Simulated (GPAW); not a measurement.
# The basis that the transmission of a carbon nanotube (4, 4); Cl on top of one C, which is raised by 0.35 Å needs

Aim: T(E), conductance and thermopower of a carbon nanotube (4, 4); Cl on top of one C, which is raised by 0.35 Å, and what cheaper settings cost in accuracy.

Program: GPAW 26.7.0. Level of theory: GPAW LCAO, PAW setups; Landauer transmission from Green's functions with principal layers (ASE), zero bias. Results are calculated unless marked as measured.

## Step 1: Set-up

The cell holds 193 atoms: 192 C and 1 Cl. Cell: a = 13.424 Å, b = 13.424 Å, c = 29.514 Å, α = 90.0°, β = 90.0°, γ = 90.0°. Regions: left lead, 80 atoms (80 C); channel, 33 atoms (32 C and 1 Cl); right lead, 80 atoms (80 C). Vacuum lies along a and b. The structure is stacked along c, and the current runs across the ab planes.

## Step 2: GPAW, szp

The second zeta is dropped, the polarisation orbitals stay.

run.py reads:

```python
import json
import numpy as np
from ase import Atoms
from ase.transport.calculators import TransportCalculator
from gpaw import GPAW, FermiDirac
from gpaw.lcao.tools import get_lcao_hamiltonian
from scipy.linalg import eigh

# The junction with lead layers at both ends, along the third cell vector
device = Atoms(
    ['C', 'C', 'C', 'C', 'C', 'C', 'C', 'C', 'C', 'C', 'C', 'C', 'C', 'C', 'C', 'C', 'C', 'C', 'C', 'C', 'C', 'C', 'C', 'C', 'C', 'C', 'C', 'C', 'C', 'C', 'C', 'C', 'C', 'C', 'C', 'C', 'C', 'C', 'C', 'C', 'C', 'C', 'C', 'C', 'C', 'C', 'C', 'C', 'C', 'C', 'C', 'C', 'C', 'C', 'C', 'C', 'C', 'C', 'C', 'C', 'C', 'C', 'C', 'C', 'C', 'C', 'C', 'C', 'C', 'C', 'C', 'C', 'C', 'C', 'C', 'C', 'C', 'C', 'C', 'C', 'C', 'C', 'C', 'C', 'C', 'C', 'C', 'C', 'C', 'C', 'C', 'C', 'C', 'Cl', 'C', 'C', 'C', 'C', 'C', 'C', 'C', 'C', 'C', 'C', 'C', 'C', 'C', 'C', 'C', 'C', 'C', 'C', 'C', 'C', 'C', 'C', 'C', 'C', 'C', 'C', 'C', 'C', 'C', 'C', 'C', 'C', 'C', 'C', 'C', 'C', 'C', 'C', 'C', 'C', 'C', 'C', 'C', 'C', 'C', 'C', 'C', 'C', 'C', 'C', 'C', 'C', 'C', 'C', 'C', 'C', 'C', 'C', 'C', 'C', 'C', 'C', 'C', 'C', 'C', 'C', 'C', 'C', 'C', 'C', 'C', 'C', 'C', 'C', 'C', 'C', 'C', 'C', 'C', 'C', 'C', 'C', 'C', 'C', 'C', 'C', 'C', 'C', 'C', 'C', 'C', 'C', 'C', 'C', 'C', 'C', 'C', 'C', 'C'],
    positions=[
        [4.00000, 6.71200, 0.61488],
        [4.36334, 5.35600, 0.61488],
        [5.35600, 9.06066, 0.61488],
        [6.71200, 9.42400, 0.61488],
        [6.71200, 4.00000, 0.61488],
        [8.06800, 4.36334, 0.61488],
        [9.06066, 8.06800, 0.61488],
        [9.42400, 6.71200, 0.61488],
        [4.09241, 7.41392, 1.84463],
        [4.79433, 8.62967, 1.84463],
        [4.79433, 4.79433, 1.84463],
        [6.01008, 4.09241, 1.84463],
        [7.41392, 9.33159, 1.84463],
        [8.62967, 8.62967, 1.84463],
        [8.62967, 4.79433, 1.84463],
        [9.33159, 6.01008, 1.84463],
        [4.00000, 6.71200, 3.07439],
        [4.36334, 5.35600, 3.07439],
        [5.35600, 9.06066, 3.07439],
        [6.71200, 9.42400, 3.07439],
        [6.71200, 4.00000, 3.07439],
        [8.06800, 4.36334, 3.07439],
        [9.06066, 8.06800, 3.07439],
        [9.42400, 6.71200, 3.07439],
        [4.09241, 7.41392, 4.30415],
        [4.79433, 8.62967, 4.30415],
        [4.79433, 4.79433, 4.30415],
        [6.01008, 4.09241, 4.30415],
        [7.41392, 9.33159, 4.30415],
        [8.62967, 8.62967, 4.30415],
[... 157 atom lines left out ...]
        [4.79433, 4.79433, 28.89927],
        [6.01008, 4.09241, 28.89927],
        [7.41392, 9.33159, 28.89927],
        [8.62967, 8.62967, 28.89927],
        [8.62967, 4.79433, 28.89927],
        [9.33159, 6.01008, 28.89927]],
    cell=[[13.424, 0.0, 0.0], [0.0, 13.424, 0.0], [0.0, 0.0, 29.51415]],
    pbc=True,
    magmoms=[0.0, 0.0, 0.0, 0.0, 0.0, 0.0, 0.0, 0.0, 0.0, 0.0, 0.0, 0.0, 0.0, 0.0, 0.0, 0.0, 0.0, 0.0, 0.0, 0.0, 0.0, 0.0, 0.0, 0.0, 0.0, 0.0, 0.0, 0.0, 0.0, 0.0, 0.0, 0.0, 0.0, 0.0, 0.0, 0.0, 0.0, 0.0, 0.0, 0.0, 0.0, 0.0, 0.0, 0.0, 0.0, 0.0, 0.0, 0.0, 0.0, 0.0, 0.0, 0.0, 0.0, 0.0, 0.0, 0.0, 0.0, 0.0, 0.0, 0.0, 0.0, 0.0, 0.0, 0.0, 0.0, 0.0, 0.0, 0.0, 0.0, 0.0, 0.0, 0.0, 0.0, 0.0, 0.0, 0.0, 0.0, 0.0, 0.0, 0.0, 0.0, 0.0, 0.0, 0.0, 0.0, 0.0, 0.5, 0.0, 0.0, 0.0, 0.0, 0.0, 0.0, 0.0, 0.0, 0.0, 0.0, 0.0, 0.0, 0.0, 0.5, 0.0, 0.0, 0.0, 0.0, 0.0, 0.0, 0.0, 0.0, 0.0, 0.0, 0.0, 0.5, 0.0, 0.0, 0.0, 0.0, 0.0, 0.0, 0.0, 0.0, 0.0, 0.0, 0.0, 0.0, 0.0, 0.0, 0.0, 0.0, 0.0, 0.0, 0.0, 0.0, 0.0, 0.0, 0.0, 0.0, 0.0, 0.0, 0.0, 0.0, 0.0, 0.0, 0.0, 0.0, 0.0, 0.0, 0.0, 0.0, 0.0, 0.0, 0.0, 0.0, 0.0, 0.0, 0.0, 0.0, 0.0, 0.0, 0.0, 0.0, 0.0, 0.0, 0.0, 0.0, 0.0, 0.0, 0.0, 0.0, 0.0, 0.0, 0.0, 0.0, 0.0, 0.0, 0.0, 0.0, 0.0, 0.0, 0.0, 0.0, 0.0, 0.0, 0.0, 0.0, 0.0, 0.0, 0.0, 0.0, 0.0, 0.0, 0.0, 0.0])

# One principal layer of the lead: the first 48 atoms of the device
lead = Atoms(
    ['C', 'C', 'C', 'C', 'C', 'C', 'C', 'C', 'C', 'C', 'C', 'C', 'C', 'C', 'C', 'C', 'C', 'C', 'C', 'C', 'C', 'C', 'C', 'C', 'C', 'C', 'C', 'C', 'C', 'C', 'C', 'C', 'C', 'C', 'C', 'C', 'C', 'C', 'C', 'C', 'C', 'C', 'C', 'C', 'C', 'C', 'C', 'C'],
    positions=[
        [4.00000, 6.71200, 0.61488],
        [4.36334, 5.35600, 0.61488],
        [5.35600, 9.06066, 0.61488],
        [6.71200, 9.42400, 0.61488],
        [6.71200, 4.00000, 0.61488],
        [8.06800, 4.36334, 0.61488],
        [9.06066, 8.06800, 0.61488],
        [9.42400, 6.71200, 0.61488],
        [4.09241, 7.41392, 1.84463],
        [4.79433, 8.62967, 1.84463],
        [4.79433, 4.79433, 1.84463],
        [6.01008, 4.09241, 1.84463],
        [7.41392, 9.33159, 1.84463],
        [8.62967, 8.62967, 1.84463],
        [8.62967, 4.79433, 1.84463],
        [9.33159, 6.01008, 1.84463],
        [4.00000, 6.71200, 3.07439],
        [4.36334, 5.35600, 3.07439],
        [5.35600, 9.06066, 3.07439],
        [6.71200, 9.42400, 3.07439],
        [6.71200, 4.00000, 3.07439],
        [8.06800, 4.36334, 3.07439],
        [9.06066, 8.06800, 3.07439],
        [9.42400, 6.71200, 3.07439],
        [4.09241, 7.41392, 4.30415],
        [4.79433, 8.62967, 4.30415],
        [4.79433, 4.79433, 4.30415],
        [6.01008, 4.09241, 4.30415],
        [7.41392, 9.33159, 4.30415],
        [8.62967, 8.62967, 4.30415],
        [8.62967, 4.79433, 4.30415],
        [9.33159, 6.01008, 4.30415],
        [4.00000, 6.71200, 5.53390],
        [4.36334, 5.35600, 5.53390],
        [5.35600, 9.06066, 5.53390],
        [6.71200, 9.42400, 5.53390],
        [6.71200, 4.00000, 5.53390],
        [8.06800, 4.36334, 5.53390],
        [9.06066, 8.06800, 5.53390],
        [9.42400, 6.71200, 5.53390],
        [4.09241, 7.41392, 6.76366],
        [4.79433, 8.62967, 6.76366],
        [4.79433, 4.79433, 6.76366],
        [6.01008, 4.09241, 6.76366],
        [7.41392, 9.33159, 6.76366],
        [8.62967, 8.62967, 6.76366],
        [8.62967, 4.79433, 6.76366],
        [9.33159, 6.01008, 6.76366]],
    cell=[[13.424, 0.0, 0.0], [0.0, 13.424, 0.0], [0.0, 0.0, 7.37854]],
    pbc=True,
    magmoms=[0.0, 0.0, 0.0, 0.0, 0.0, 0.0, 0.0, 0.0, 0.0, 0.0, 0.0, 0.0, 0.0, 0.0, 0.0, 0.0, 0.0, 0.0, 0.0, 0.0, 0.0, 0.0, 0.0, 0.0, 0.0, 0.0, 0.0, 0.0, 0.0, 0.0, 0.0, 0.0, 0.0, 0.0, 0.0, 0.0, 0.0, 0.0, 0.0, 0.0, 0.0, 0.0, 0.0, 0.0, 0.0, 0.0, 0.0, 0.0])

settings = dict(mode='lcao', basis='szp(dzp)', xc='PBE', h=0.2,
                occupations=FermiDirac(0.1), maxiter=250,
                mixer=dict(beta=0.05, nmaxold=8, weight=100.0),
                convergence=dict(density=0.0001))
energies = np.arange(-2, 2 + 1e-9, 0.05)
eta = 0.0001
n1, n2 = 1, 1
# k and -k transmit alike, so half of the mesh across the current serves
mesh = [(i, j) for i in range(n1) for j in range(n2) if (i, j) <= (-i % n1, -j % n2)]
weights = np.array([1 if (i, j) == (-i % n1, -j % n2) else 2 for i, j in mesh]) / (n1 * n2)


def ground_state(atoms, size, txt):
    atoms.calc = GPAW(kpts={'size': size, 'gamma': True}, symmetry={'tolerance': 1e-3}, txt=txt, **settings)
    atoms.get_potential_energy()
    return atoms.calc.get_fermi_level()


def blocks(atoms, fermi, points, nz, cells):
    """H - E_F S and S between cell 0 and the cells above it, at each point across the current."""
    kz = np.arange(nz) / nz
    calc = atoms.calc.fixed_density(kpts=[(*k, z) for k in points for z in kz], symmetry='off', txt=None)
    H, S = get_lcao_hamiltonian(calc)
    H = (H - fermi * S).reshape(len(H), len(points), nz, *S.shape[1:])
    S = S.reshape(H.shape[1:])
    phases = [np.exp(-2j * np.pi * kz * R) / nz for R in cells]
    return [(np.einsum('skzij,z->ksij', H, p), np.einsum('kzij,z->kij', S, p)) for p in phases]


def pair(a, b):
    return np.block([[a, b], [b.T.conj(), a]])


def count_channels(h, s, cells, nk=240):
    """Half the number of times that the lead's bands cross each energy, unfolded to its shortest repeat."""
    b = len(h) // cells
    bands = []
    for k in (np.arange(nk + 1) + 0.5) / nk:
        hk, sk = h[:b, :b].copy(), s[:b, :b].copy()
        for R in range(1, cells):
            phase, block = np.exp(2j * np.pi * k * R), slice(R * b, (R + 1) * b)
            hk += h[:b, block] * phase + (h[:b, block] * phase).T.conj()
            sk += s[:b, block] * phase + (s[:b, block] * phase).T.conj()
        w, u = eigh(sk)
        x = u[:, w > 1e-5] / w[w > 1e-5]**0.5  # drop near-dependent combinations
        bands.append(np.r_[eigh(x.T.conj() @ hk @ x, eigvals_only=True), [1e9] * (w <= 1e-5).sum()])
    below = np.array(bands)[:, :, None] < energies
    return (below[1:] != below[:-1]).sum((0, 1)) / 2


fermi_lead = ground_state(lead, (1, 1, 15), 'lead.txt')
fermi_device = ground_state(device, (1, 1, 3), 'device.txt')
T, channels, eigen, tail, misfit, shifts = [], [], [], 0.0, 0.0, []
for first in range(0, len(mesh), 1):
    points = [(i / n1, j / n2) for i, j in mesh[first:first + 1]]
    (H0k, S0k), (H1k, S1k), (H2k, _) = blocks(lead, fermi_lead, points, 5, range(3))
    [(Hk, Sk)] = blocks(device, fermi_device, points, 2, [0])
    tail = max(tail, abs(H2k).max())
    for H0, S0, H1, S1, H, S in zip(H0k, S0k, H1k, S1k, Hk, Sk):
        n = len(S0)
        # Shift the lead onto the potential of the device's first layer
        shift = ((H[:, 0, 0] - H0[:, 0, 0]) / S0[0, 0]).real.mean()
        shifts.append(shift)
        misfit = max(misfit, abs(H[:, :n, :n] - H0 - shift * S0).max())
        Tk, Ck, Ek = [], [], []
        for s in range(len(H)):
            t = s % len(H0)  # a lead without moments serves both spins
            h1, s1 = pair(H0[t] + shift * S0, H1[t] + shift * S1), pair(S0, S1)
            leads = dict(h1=h1, s1=s1, energies=energies, eta=eta, eta1=eta, eta2=eta)
            calc = TransportCalculator(h=H[s], s=S, eigenchannels=3, **leads)
            Tk.append(calc.get_transmission())
            Ek.append(np.sort(calc.eigenchannels_ne, axis=0)[::-1])
            Ck.append(count_channels(h1, s1, 6))
        T.append(Tk)
        channels.append(Ck)
        eigen.append(Ek)
T, channels = np.array(T), np.array(channels)
mean, open_channels = np.einsum('kse,k->se', T, weights), np.einsum('kse,k->se', channels, weights)

print(f'basis functions: device {len(S)}, principal layer {n}')
print(f'Fermi level: lead {fermi_lead:.4f} eV, device {fermi_device:.4f} eV; lead shifted by {np.mean(shifts):.4f} eV')
print(f'largest coupling past the next layer {tail:.2e} eV, largest misfit of the first layer {misfit:.3f} eV')
print('  E-E_F (eV)   ' + 'T up        T down      channels up  channels down')
for e, t, c in zip(energies, mean.T, open_channels.T):
    print(f'{e:10.3f}  ', *[f'{x:11.4e}' for x in t], *[f'{x:9.4f}' for x in c])

kT = 8.617333e-5 * 200
fine = np.linspace(energies[0], energies[-1], 4001)
both = np.exp(np.interp(fine, energies, np.log(np.maximum(mean.sum(0) * 2 / len(mean), 1e-30))))
fermi = lambda mu: 1 / (1 + np.exp(np.clip((fine - mu) / kT, -200, 200)))
slope = fermi(0) * (1 - fermi(0)) / kT
G = np.trapezoid(both * slope, fine) / 2
seebeck = -np.trapezoid(both * slope * fine, fine) / (2 * G * 200) * 1e6
print(f'conductance at 200 K: {G:.5g} G0 a cell; thermopower {seebeck:.4g} uV/K')
bias = [0.1, 0.2, 0.5, 1.0, 1.5, 2.0]
current = [38.74 * np.trapezoid(both * (fermi(V / 2) - fermi(-V / 2)), fine) for V in bias]
for V, I in zip(bias, current):
    print(f'current from the zero-bias T(E) at {V} V: {I:.5g} uA')
zero = abs(energies).argmin()
json.dump(dict(energies=energies.tolist(), T=mean.tolist(), channels=open_channels.tolist(), G=G, seebeck=seebeck,
               bias=bias, current=current, tail=tail, misfit=misfit, shift=np.mean(shifts), n_device=len(S), n_lead=n,
               fermi=[fermi_lead, fermi_device], energy=device.get_potential_energy(),
               moments=device.get_magnetic_moments().tolist(), mesh=mesh, weights=weights.tolist(),
               T_k=T[:, :, zero].tolist(), eigen=np.array(eigen[0]).tolist()), open('result.json', 'w'))
```

On the command line:

```bash
OMP_NUM_THREADS=1 OPENBLAS_NUM_THREADS=1 python run.py
```

The log of the run:

```text
basis functions: device 1737, principal layer 432
Fermi level: lead -2.5655 eV, device -2.5654 eV; lead shifted by 0.0078 eV
largest coupling past the next layer 4.11e-15 eV, largest misfit of the first layer 0.032 eV
  E-E_F (eV)   T up        T down      [channel counts left out]
    -2.000    3.9849e+00  3.9848e+00
    -1.950    3.9567e+00  3.9566e+00
    -1.900    3.9224e+00  3.9223e+00
    -1.850    3.8607e+00  3.8606e+00
    -1.800    3.6874e+00  3.6870e+00
    -1.750    2.2668e+00  2.2632e+00
    -1.700    9.9040e-01  9.9034e-01
    -1.650    1.4075e+00  1.4101e+00
    -1.600    1.6865e+00  1.6841e+00
    -1.550    1.6326e+00  1.6307e+00
    -1.500    1.6274e+00  1.6259e+00
    -1.450    1.6426e+00  1.6414e+00
    -1.400    1.6701e+00  1.6692e+00
    -1.350    1.7065e+00  1.7061e+00
    -1.300    1.6610e+00  1.6611e+00
    -1.250    6.9405e-01  6.9375e-01
[...]
1.650    6.4973e+00  6.5003e+00
     1.700    6.2169e+00  6.2163e+00
     1.750    5.9515e+00  5.9518e+00
     1.800    5.8913e+00  5.8920e+00
     1.850    5.8871e+00  5.8878e+00
     1.900    5.8990e+00  5.8997e+00
     1.950    5.9142e+00  5.9149e+00
     2.000    5.9305e+00  5.9312e+00
conductance at 200 K: 1.3712 G0 a cell; thermopower -4.594 uV/K
current from the zero-bias T(E) at 0.1 V: 10.621 uA
current from the zero-bias T(E) at 0.2 V: 21.228 uA
current from the zero-bias T(E) at 0.5 V: 52.884 uA
current from the zero-bias T(E) at 1.0 V: 105.99 uA
current from the zero-bias T(E) at 1.5 V: 162.36 uA
current from the zero-bias T(E) at 2.0 V: 224.82 uA
```

It took 77 min on 1 thread of Arm Neoverse V1, shared host; peak memory 4.3 GiB.

Numbers from this step:

```yaml
conductance: 1.371 G₀
thermopower: -4.594 μV/K
largest_coupling_past_the_next_principal_layer: 4.11e-15 eV
largest_misfit_of_the_first_principal_layer: 0.03166 eV
shift_that_aligns_the_lead: 0.007813 eV
basis_functions_of_the_junction: 1737
basis_functions_of_a_principal_layer: 432
transmission_at_the_fermi_level_spin_up: 1.371
transmission_at_the_fermi_level_spin_down: 1.373
```

Each spin. Table of transmission, zone mean by energy, zero at the Fermi level:

| energy (eV) | T, spin up | T, spin down |
| --- | --- | --- |
| -2.00 | 3.98 | 3.98 |
| -1.90 | 3.92 | 3.92 |
| -1.80 | 3.69 | 3.69 |
| -1.70 | 0.990 | 0.990 |
| -1.55 | 1.63 | 1.63 |
| -1.45 | 1.64 | 1.64 |
| -1.35 | 1.71 | 1.71 |
| -1.25 | 0.694 | 0.694 |
| -1.15 | 1.06 | 1.06 |
| -1.05 | 1.20 | 1.20 |
| -0.90 | 1.20 | 1.20 |
| -0.80 | 1.16 | 1.16 |
| -0.70 | 1.10 | 1.10 |
| -0.60 | 1.05 | 1.05 |
| -0.50 | 1.01 | 1.00 |
| -0.40 | 0.995 | 0.995 |
| -0.25 | 1.07 | 1.07 |
| -0.15 | 1.18 | 1.18 |
| -0.05 | 1.31 | 1.31 |
| 0.00 | 1.37 | 1.37 |
| 0.05 | 1.44 | 1.44 |
| 0.15 | 1.55 | 1.55 |
| 0.25 | 1.64 | 1.64 |
| 0.40 | 1.73 | 1.73 |
| 0.50 | 1.80 | 1.80 |
| 0.60 | 1.84 | 1.84 |
| 0.70 | 1.87 | 1.87 |
| 0.80 | 1.90 | 1.90 |
| 0.90 | 1.93 | 1.93 |
| 1.05 | 3.40 | 3.40 |
| 1.15 | 3.84 | 3.84 |
| 1.25 | 6.06 | 6.06 |
| 1.35 | 6.49 | 6.50 |
| 1.45 | 6.65 | 6.65 |
| 1.55 | 6.74 | 6.74 |
| 1.70 | 6.22 | 6.22 |
| 1.80 | 5.89 | 5.89 |
| 1.90 | 5.90 | 5.90 |
| 2.00 | 5.93 | 5.93 |

Not self-consistent under bias; the bias window is split evenly. The current through one cell, from the zero-bias transmission by bias:

| bias (V) | current through one cell, from the zero-bias transmission (μA) |
| --- | --- |
| 0.100 | 10.6 |
| 0.200 | 21.2 |
| 0.500 | 52.9 |
| 1.000 | 106 |
| 1.500 | 162 |
| 2.000 | 225 |

The transmission of the three most open eigenchannels by energy, zero at the Fermi level:

| energy (eV) | channel 1 up | channel 2 up | channel 3 up | channel 1 down | channel 2 down | channel 3 down |
| --- | --- | --- | --- | --- | --- | --- |
| -2.00 | 0.999 | 0.996 | 0.986 | 0.999 | 0.996 | 0.986 |
| -1.85 | 0.998 | 0.985 | 0.942 | 0.998 | 0.985 | 0.942 |
| -1.70 | 0.990 | 1.4e-7 | 1.2e-7 | 0.990 | 1.4e-7 | 1.2e-7 |
| -1.50 | 0.998 | 0.629 | 1.8e-11 | 0.998 | 0.628 | 1.8e-11 |
| -1.35 | 0.990 | 0.717 | 1.4e-12 | 0.990 | 0.716 | 1.4e-12 |
| -1.20 | 0.818 | 0.00951 | 1.3e-10 | 0.819 | 0.00923 | 1.3e-10 |
| -1.05 | 0.972 | 0.225 | 0 | 0.972 | 0.224 | 0 |
| -0.90 | 0.986 | 0.213 | 0 | 0.986 | 0.212 | 0 |
| -0.70 | 0.991 | 0.113 | 0 | 0.991 | 0.112 | 0 |
| -0.55 | 0.993 | 0.0309 | 0 | 0.993 | 0.0303 | 0 |
| -0.40 | 0.994 | 0.00128 | 4.5e-12 | 0.994 | 0.00143 | 4.0e-12 |
| -0.25 | 0.995 | 0.0751 | 0 | 0.995 | 0.0761 | 0 |
| -0.10 | 0.995 | 0.244 | 0 | 0.995 | 0.246 | 0 |
| 0.00 | 0.995 | 0.376 | 0 | 0.996 | 0.377 | 0 |
| 0.10 | 0.996 | 0.500 | 0 | 0.996 | 0.500 | 0 |
| 0.25 | 0.996 | 0.649 | 0 | 0.996 | 0.648 | 0 |
| 0.40 | 0.995 | 0.736 | 0 | 0.995 | 0.735 | 0 |
| 0.55 | 0.997 | 0.825 | 0 | 0.997 | 0.825 | 0 |
| 0.70 | 0.997 | 0.876 | 1.0e-11 | 0.997 | 0.876 | 1.0e-11 |
| 0.90 | 0.998 | 0.927 | 6.8e-9 | 0.998 | 0.927 | 6.8e-9 |
| 1.05 | 0.999 | 0.972 | 0.841 | 0.999 | 0.972 | 0.841 |
| 1.20 | 0.998 | 0.992 | 0.989 | 0.998 | 0.992 | 0.989 |
| 1.35 | 0.998 | 0.997 | 0.994 | 0.998 | 0.997 | 0.994 |
| 1.50 | 0.998 | 0.997 | 0.996 | 0.998 | 0.997 | 0.996 |
| 1.70 | 0.998 | 0.998 | 0.997 | 0.998 | 0.998 | 0.997 |
| 1.85 | 0.998 | 0.998 | 0.998 | 0.998 | 0.998 | 0.998 |
| 2.00 | 0.999 | 0.998 | 0.998 | 0.999 | 0.998 | 0.998 |

Couplings past the next layer reach 4.1e-15 eV, small enough to drop; the matrix elements of the cell's first layer differ from the bulk lead's by up to 0.032 eV. That layer keeps its own values in the calculation, and only beyond it is the lead taken as perfect.

[end of part 1 of 3]

[Logs are printed without paths, hosts, clocks, repeated set-up lines and the standing remarks that a program may print on its own settings, such as how far it seeks lower states.]

[Hosts, paths, dates, database ids (printed as entryN), source tags and the programs' standing remarks are cut or masked in the printed files.]
